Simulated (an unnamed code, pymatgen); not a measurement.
# An unknown phase: cell and symmetry from its lines

A single-phase powder gives the lines below with neutrons of λ = 1.5402 Å. It contains Pt, V and Al.

The pattern is calculated, not measured: kinematic powder neutron diffraction, constant wavelength, bound coherent scattering lengths of natural elements, Lorentz factor 1/(sin² θ cos θ), nuclear scattering alone (pymatgen; isotropic B of 1.03 Å² (Pt), 1.36 Å² (V) and 1.67 Å² (Al)). Listed are lines of intensity 0.5 or more between 10° and 90°, the first 28.

```
2θ (°)      I
12.252    5.4
22.591    2.3
24.646   16.0
25.777    4.6
32.162   22.7
33.677    2.1
34.536   23.7
37.342   13.4
40.936  100.0
44.086    1.6
46.125   43.3
47.909    1.4
50.091    1.0
50.535   12.3
51.950    0.9
52.988   14.2
53.588    2.2
56.022    0.8
58.314    1.5
60.783   20.4
61.174    5.6
64.492    1.1
65.708    1.6
67.284   20.8
68.691    0.7
69.274    0.7
70.811   25.7
72.838    7.9
```

**Task.** Index the lines, give the cell and say what the absences tell of the space group.

A cell with tetragonal axes accounts for every line: 1/d² = (h² + k²)/a² + l²/c². Least squares over the listed lines gives 1/a² = 0.064689 and 1/c² = 0.019201 Å⁻².

| 2θ (°) | 1/d² obs | hkl | 1/d² calc |
| --- | --- | --- | --- |
| 12.252 | 0.01920 | 001 | 0.01920 |
| 22.591 | 0.06469 | 100 | 0.06469 |
| 24.646 | 0.07680 | 002 | 0.07680 |
| 25.777 | 0.08389 | 101 | 0.08389 |
| 32.162 | 0.12938 | 110 | 0.12938 |
| 33.677 | 0.14149 | 102 | 0.14149 |
| 34.536 | 0.14858 | 111 | 0.14858 |
| 37.342 | 0.17281 | 003 | 0.17281 |
| 40.936 | 0.20619 | 112 | 0.20618 |
| 44.086 | 0.23750 | 103 | 0.23750 |
| 46.125 | 0.25876 | 200 | 0.25876 |
| 47.909 | 0.27796 | 201 | 0.27796 |
| 50.091 | 0.30219 | 113 | 0.30219 |
| 50.535 | 0.30722 | 004 | 0.30722 |
| 51.950 | 0.32345 | 210 | 0.32345 |
| 52.988 | 0.33557 | 202 | 0.33556 |
| 53.588 | 0.34264 | 211 | 0.34265 |
| 56.022 | 0.37191 | 104 | 0.37191 |
| 58.314 | 0.40025 | 212 | 0.40025 |
| 60.783 | 0.43156 | 203 | 0.43157 |
| 61.174 | 0.43659 | 114 | 0.43660 |
| 64.492 | 0.48003 | 005 | 0.48003 |
| 65.708 | 0.49626 | 213 | 0.49626 |
| 67.284 | 0.51752 | 220 | 0.51752 |
| 68.691 | 0.53672 | 221 | 0.53672 |
| 69.274 | 0.54472 | 105 | 0.54472 |
| 70.811 | 0.56598 | 204 | 0.56598 |
| 72.838 | 0.59432 | 222 | 0.59432 |

Cell: a = 3.9317 Å, c = 7.2167 Å; volume 111.6 Å³.

In the true structure no condition holds for general hkl: the lattice is primitive. The space group sets no further condition on zones or rows. Absences alone leave P4, P-4, P4/m, P422, P4mm, P-42m, P-4m2 and P4/mmm; intensities must choose among them.

The lines alone don't give the cell's content. In the model, 1 formula unit of AlVPt5 fills the cell, 15.9 Å³ a site, density 15.68 g/cm³.

Structure used (AlVPt5, P4/mmm (no. 123)):

| site | atom | x | y | z |
| --- | --- | --- | --- | --- |
| 1a | Pt | 0 | 0 | 0 |
| 4i | Pt | 1/2 | 0 | 0.7223 |
| 1b | V | 0 | 0 | 1/2 |
| 1c | Al | 1/2 | 1/2 | 0 |

A made-up structure: cell and coordinates come from a PBE relaxation of a made-up starting structure.

Measured cost of the runs behind these results (AlVPt5), all on 4 threads of AMD EPYC 9B45 (Zen 5), shared host:

| program | run | level | atoms | k-mesh | cutoff | wall time |
| --- | --- | --- | --- | --- | --- | --- |
| pymatgen | neutron powder pattern | – | – | – | – | 0.78 s |
| unnamed code | cell relaxation | PBE, spin-polarised | 7 | 7×7×4 | 420 eV | 20 s |

[Logs are printed without paths, hosts, clocks, repeated set-up lines and the standing remarks that a program may print on its own settings, such as how far it seeks lower states.]

[A formula made up here can match a known compound.]
